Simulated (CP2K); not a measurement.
**NEXAFS of benzothiophene from linear-response TDDFT**

Aim: the absorption lines of gas-phase benzothiophene (S L₂,₃ edge), atom by atom, and how they depend on functional, basis and the core-level correction.

Main program and level: CP2K 2026.2; linear-response TDDFT with core-valence separation, all-electron GAPW.

Report form: the programs' logs are mostly left out.

**1. The structure**

Bond lengths: C1–C2 1.388 Å, C2–C3 1.397 Å, C3–C4 1.409 Å, C4–S5 1.724 Å, S5–C6 1.705 Å, C6–C7 1.375 Å, C4–C8 1.398 Å, C7–C8 1.435 Å, C1–C9 1.398 Å, C8–C9 1.416 Å, C1–H10 1.087 Å, C2–H11 1.088 Å, C3–H12 1.086 Å, C6–H13 1.081 Å. Angles: C1–C2–C3 120.6°, C1–C2–H11 119.9°, C3–C2–H11 119.6°, C2–C1–C9 120.3°, C2–C1–H10 120.0°, C9–C1–H10 119.7°, C2–C3–C4 119.0°, C2–C3–H12 120.5°, C4–C3–H12 120.6°, C3–C4–S5 127.1°, C3–C4–C8 121.5°, S5–C4–C8 111.4°, C4–S5–C6 92.5°, S5–C6–C7 112.0°.

**2. Relaxing the start structure**

The start structure is a rough guess, built from the bonding pattern.

run.inp

```
&GLOBAL
  PROJECT mol
  RUN_TYPE GEO_OPT
  PRINT_LEVEL LOW
  PREFERRED_DIAG_LIBRARY SCALAPACK
&END GLOBAL
&MOTION
  &GEO_OPT
    OPTIMIZER BFGS
    MAX_ITER 60
    MAX_FORCE 6.0E-4
    MAX_DR 6.0E-3
    RMS_DR 3.0E-3
  &END GEO_OPT
&END MOTION
&FORCE_EVAL
  &DFT
    BASIS_SET_FILE_NAME BASIS_MOLOPT_UZH
    POTENTIAL_FILE_NAME POTENTIAL_UZH
    CHARGE 0
    &MGRID
      CUTOFF 320
      REL_CUTOFF 40
    &END MGRID
    &SCF
      EPS_SCF 1.0E-6
      MAX_SCF 60
    &END SCF
    &XC
      &XC_FUNCTIONAL PBE
      &END XC_FUNCTIONAL
    &END XC
  &END DFT
  &SUBSYS
    &CELL
      ABC 14 14 14
      PERIODIC XYZ
    &END CELL
    &TOPOLOGY
      &CENTER_COORDINATES
      &END CENTER_COORDINATES
    &END TOPOLOGY
    &COORD
      C    -1.837900   -0.908000   -0.333500
      C    -2.130900    0.445600   -0.241900
      C    -1.116100    1.378300   -0.016100
      C     0.210500    0.923700    0.117400
      S     1.614800    1.883500    0.397900
      C     2.637400    0.519300    0.402800
      C     1.940000   -0.647800    0.196800
      C     0.530500   -0.434000    0.029000
      C    -0.519700   -1.355300   -0.200400
      H    -2.635300   -1.625900   -0.509500
      H    -3.158600    0.785700   -0.346500
      H    -1.347500    2.437200    0.055300
      H     3.701200    0.636500    0.556400
      H     2.414000   -1.621000    0.166200
      H    -0.302500   -2.417900   -0.274000
    &END COORD
    &KIND C
      BASIS_SET TZV2P-MOLOPT-PBE-GTH-q4
      POTENTIAL GTH-PBE-q4
    &END KIND
    &KIND S
      BASIS_SET TZV2P-MOLOPT-PBE-GTH-q6
      POTENTIAL GTH-PBE-q6
    &END KIND
    &KIND H
      BASIS_SET TZV2P-MOLOPT-PBE-GTH-q1
      POTENTIAL GTH-PBE-q1
    &END KIND
  &END SUBSYS
&END FORCE_EVAL
```

Run with:

```sh
$ OMP_NUM_THREADS=2 cp2k.psmp -i run.inp -o run.out
```

Elapsed: 2.5 min, on 2 threads of Arm Neoverse V1, shared host; peak memory 1.6 GiB; 4.7 min of CPU time.

The optimisation converged. Bond lengths (Å): C1–C2 1.410, C1–C9 1.390, C2–C3 1.392, C3–C4 1.402, C4–S5 1.741, C4–C8 1.424, S5–C6 1.735, C6–C7 1.367, C7–C8 1.436, C8–C9 1.411, C–H 1.086 to 1.090.

**3. S L₂,₃ edge, PBEh(45%), aug-cc-pVDZ**

One atom of each bonding pattern is excited: S5 (bonded to 2 C).

run.inp

```
&GLOBAL
  PROJECT mol
  RUN_TYPE ENERGY
  PRINT_LEVEL LOW
  PREFERRED_DIAG_LIBRARY SCALAPACK
&END GLOBAL
&FORCE_EVAL
  &DFT
    BASIS_SET_FILE_NAME EMSL_BASIS_SETS
    POTENTIAL_FILE_NAME POTENTIAL
    AUTO_BASIS RI_XAS MEDIUM
    CHARGE 0
    &MGRID
      CUTOFF 300
      REL_CUTOFF 50
      NGRIDS 5
    &END MGRID
    &QS
      METHOD GAPW
    &END QS
    &POISSON
      PERIODIC NONE
      PSOLVER WAVELET
    &END POISSON
    &SCF
      SCF_GUESS ATOMIC
      EPS_SCF 1.0E-07
      MAX_SCF 60
    &END SCF
    &RELATIVISTIC
      METHOD ZORA
      ZORA_TYPE MP
      TRANSFORMATION ATOM
    &END RELATIVISTIC
    &XC
      &XC_FUNCTIONAL
        &HYB_GGA_XC_PBEH
          _BETA 0.45
        &END HYB_GGA_XC_PBEH
      &END XC_FUNCTIONAL
      &HF
        FRACTION 0.45
        &MEMORY
          MAX_MEMORY 6000
        &END MEMORY
      &END HF
    &END XC
    &XAS_TDP
      &DONOR_STATES
        DEFINE_EXCITED BY_INDEX
        ATOM_LIST 5
        STATE_TYPES 2p
        N_SEARCH 13
        LOCALIZE
      &END DONOR_STATES
      TAMM_DANCOFF T
      N_EXCITED 16
      EXCITATIONS RCS_SINGLET
      EXCITATIONS RCS_TRIPLET
      SOC
      GRID S 150 200
      &KERNEL
        RI_REGION 3
        &XC_FUNCTIONAL
          &HYB_GGA_XC_PBEH
            _BETA 0.45
          &END HYB_GGA_XC_PBEH
        &END XC_FUNCTIONAL
        &EXACT_EXCHANGE
          FRACTION 0.45
        &END EXACT_EXCHANGE
      &END KERNEL
    &END XAS_TDP
    &LOCALIZE
    &END LOCALIZE
  &END DFT
  &SUBSYS
    &CELL
      ABC 15 15 15
      PERIODIC NONE
    &END CELL
    &TOPOLOGY
      &CENTER_COORDINATES
      &END CENTER_COORDINATES
    &END TOPOLOGY
    &COORD
      C    -1.819120   -0.917731   -0.330840
      C    -2.125432    0.455208   -0.239762
      C    -1.125405    1.397653   -0.014881
      C     0.195340    0.946559    0.116785
      S     1.616043    1.911447    0.399864
      C     2.628833    0.503324    0.398904
      C     1.934984   -0.656516    0.194572
      C     0.525989   -0.435818    0.028209
      C    -0.509944   -1.365818   -0.200167
      H    -2.620762   -1.634392   -0.507722
      H    -3.158365    0.785787   -0.345926
      H    -1.364914    2.458229    0.055468
      H     3.697598    0.619055    0.553850
      H     2.404229   -1.637820    0.163426
      H    -0.279075   -2.429168   -0.271779
    &END COORD
    &KIND C
      BASIS_SET aug-cc-pVDZ
      POTENTIAL ALL
    &END KIND
    &KIND S
      BASIS_SET aug-cc-pVDZ
      POTENTIAL ALL
    &END KIND
    &KIND H
      BASIS_SET aug-cc-pVDZ
      POTENTIAL ALL
    &END KIND
  &END SUBSYS
&END FORCE_EVAL
```

It took 3.1 min on 2 threads; peak memory 4 GiB.

265 basis functions. The leading line of an atom is its first one with 35 % of the strongest within 2.5 eV of its lowest line over the strength cut. The first lines with a strength over 0.0003, states within 0.01 eV together:

```
              atom  energy (eV)  states  strength, one atom
S5 (bonded to 2 C)       164.19       2              0.0019
                         164.37       1              0.0009
                         164.61       2              0.0003
                         164.76       1              0.0009
                         165.28       1              0.0016
                         165.51       1              0.0018
                         165.84       1              0.0012
```

Broadened with Gaussians of full width 0.5 eV, alike atoms added (oscillator strength per eV; rows of zeros left out):

```
E (eV)    sum
163.75  0.001
164.00  0.003
164.25  0.005
164.50  0.004
164.75  0.003
165.00  0.003
165.25  0.005
165.50  0.006
165.75  0.008
166.00  0.011
166.25  0.021
166.50  0.019
166.75  0.007
167.00  0.005
167.25  0.014
167.50  0.019
167.75  0.011
168.00  0.006
168.25  0.005
168.50  0.004
168.75  0.003
169.00  0.003
169.25  0.002
169.50  0.002
169.75  0.001
170.00  0.001
```

**4. GW2X correction, S L₂,₃ edge**

Changed: GW2X switched on. The orbitals of the earlier run with this functional and basis are copied in, so most of the SCF is skipped.

run.inp, as its differences from that of step 3:

```diff
@@ -25,3 +25,3 @@
     &SCF
-      SCF_GUESS ATOMIC
+      SCF_GUESS RESTART
       EPS_SCF 1.0E-07
@@ -72,2 +72,4 @@
       &END KERNEL
+      &GW2X
+      &END GW2X
     &END XAS_TDP
```

The job ended after 78 s (2 threads; peak memory 4.4 GiB; 2.4 min of CPU time).

The closing ENERGY line (-705.682 Ha) differs from the SCF total energy (-707.951 Ha); it is printed after the GW2X step and isn't used here.

The lowest line over the strength cut lies at 167.00 eV, against 164.19 eV (PBEh(45%), aug-cc-pVDZ).

Core ionisation energies at this level: S5 170.87/170.95/171.98 eV; the 2p½ level lies 1.07 eV above the 2p3/2 pair.

**5. Another functional, S L₂,₃ edge**

Changed: functional from PBEh(45%) to PBE0.

run.inp, as its differences from that of step 3:

```diff
@@ -37,3 +37,2 @@
         &HYB_GGA_XC_PBEH
-          _BETA 0.45
         &END HYB_GGA_XC_PBEH
@@ -41,3 +40,3 @@
       &HF
-        FRACTION 0.45
+        FRACTION 0.25
         &MEMORY
@@ -65,3 +64,2 @@
           &HYB_GGA_XC_PBEH
-            _BETA 0.45
           &END HYB_GGA_XC_PBEH
@@ -69,3 +67,3 @@
         &EXACT_EXCHANGE
-          FRACTION 0.45
+          FRACTION 0.25
         &END EXACT_EXCHANGE
```

It took 3 min on 2 threads; peak memory 4.1 GiB.

The lowest line over the strength cut lies at 160.48 eV, against 164.19 eV (PBEh(45%), aug-cc-pVDZ).

**6. GW2X on another functional, S L₂,₃ edge**

Changed: functional from PBEh(45%) to PBE0 and GW2X switched on. The orbitals of the earlier run with this functional and basis are copied in, so most of the SCF is skipped.

run.inp, as its differences from that of step 3:

```diff
@@ -25,3 +25,3 @@
     &SCF
-      SCF_GUESS ATOMIC
+      SCF_GUESS RESTART
       EPS_SCF 1.0E-07
@@ -37,3 +37,2 @@
         &HYB_GGA_XC_PBEH
-          _BETA 0.45
         &END HYB_GGA_XC_PBEH
@@ -41,3 +40,3 @@
       &HF
-        FRACTION 0.45
+        FRACTION 0.25
         &MEMORY
@@ -65,3 +64,2 @@
           &HYB_GGA_XC_PBEH
-            _BETA 0.45
           &END HYB_GGA_XC_PBEH
@@ -69,5 +67,7 @@
         &EXACT_EXCHANGE
-          FRACTION 0.45
+          FRACTION 0.25
         &END EXACT_EXCHANGE
       &END KERNEL
+      &GW2X
+      &END GW2X
     &END XAS_TDP
```

Wall time 72 s (2 threads); peak memory 4.4 GiB.

The closing ENERGY line (-705.665 Ha) differs from the SCF total energy (-707.895 Ha); it is printed after the GW2X step and isn't used here.

The lowest line over the strength cut lies at 168.56 eV, against 164.19 eV (PBEh(45%), aug-cc-pVDZ).

Core ionisation energies at this level: S5 170.85/170.92/171.92 eV; the 2p½ level lies 1.03 eV above the 2p3/2 pair.

**7. Another basis, S L₂,₃ edge**

Changed: basis from aug-cc-pVDZ to aug-pc-1.

run.inp, as its differences from that of step 3:

```diff
@@ -103,3 +103,3 @@
     &KIND C
-      BASIS_SET aug-cc-pVDZ
+      BASIS_SET aug-pc-1
       POTENTIAL ALL
@@ -107,3 +107,3 @@
     &KIND S
-      BASIS_SET aug-cc-pVDZ
+      BASIS_SET aug-pc-1
       POTENTIAL ALL
@@ -111,3 +111,3 @@
     &KIND H
-      BASIS_SET aug-cc-pVDZ
+      BASIS_SET aug-pc-1
       POTENTIAL ALL
```

Run time: 2.7 min. Hardware: 2 threads; peak memory 4 GiB; 5.1 min of CPU time.

The lowest line over the strength cut lies at 163.57 eV, against 164.19 eV (PBEh(45%), aug-cc-pVDZ).

```
              atom  energy (eV)  states  strength, one atom
S5 (bonded to 2 C)       163.57       1              0.0023
                         163.76       1              0.0012
                         164.12       2              0.0004
                         164.21       1              0.0009
```

**8. The S L₂,₃ edge level by level**

```
           level  exact exchange (%)  S5 (eV)
            PBE0                  25    160.6
       PBEh(45%)                  45    164.3
     PBE0 + GW2X                  25    168.7
PBEh(45%) + GW2X                  45    167.1
```

First maxima of the broadened partial spectra.

**9. Summary of results**

| Item | Value |
| --- | --- |
| S L₂,₃ edge, leading lines, PBEh(45%) + GW2X | S5 169.13 eV |

Lines are vertical, at one geometry, with no vibrational structure. GW2X ionisation energies and lines can be off by 1 to 2 eV either way, and a good line position may hide errors that cancel. Rydberg lines, and the discretised continuum above threshold, depend on the basis and the box.

[Logs are printed without paths, hosts, clocks, repeated set-up lines and the standing remarks that a program may print on its own settings, such as how far it seeks lower states.]

[Hosts, paths, dates, database ids (printed as entryN), source tags and the programs' standing remarks are cut or masked in the printed files.]
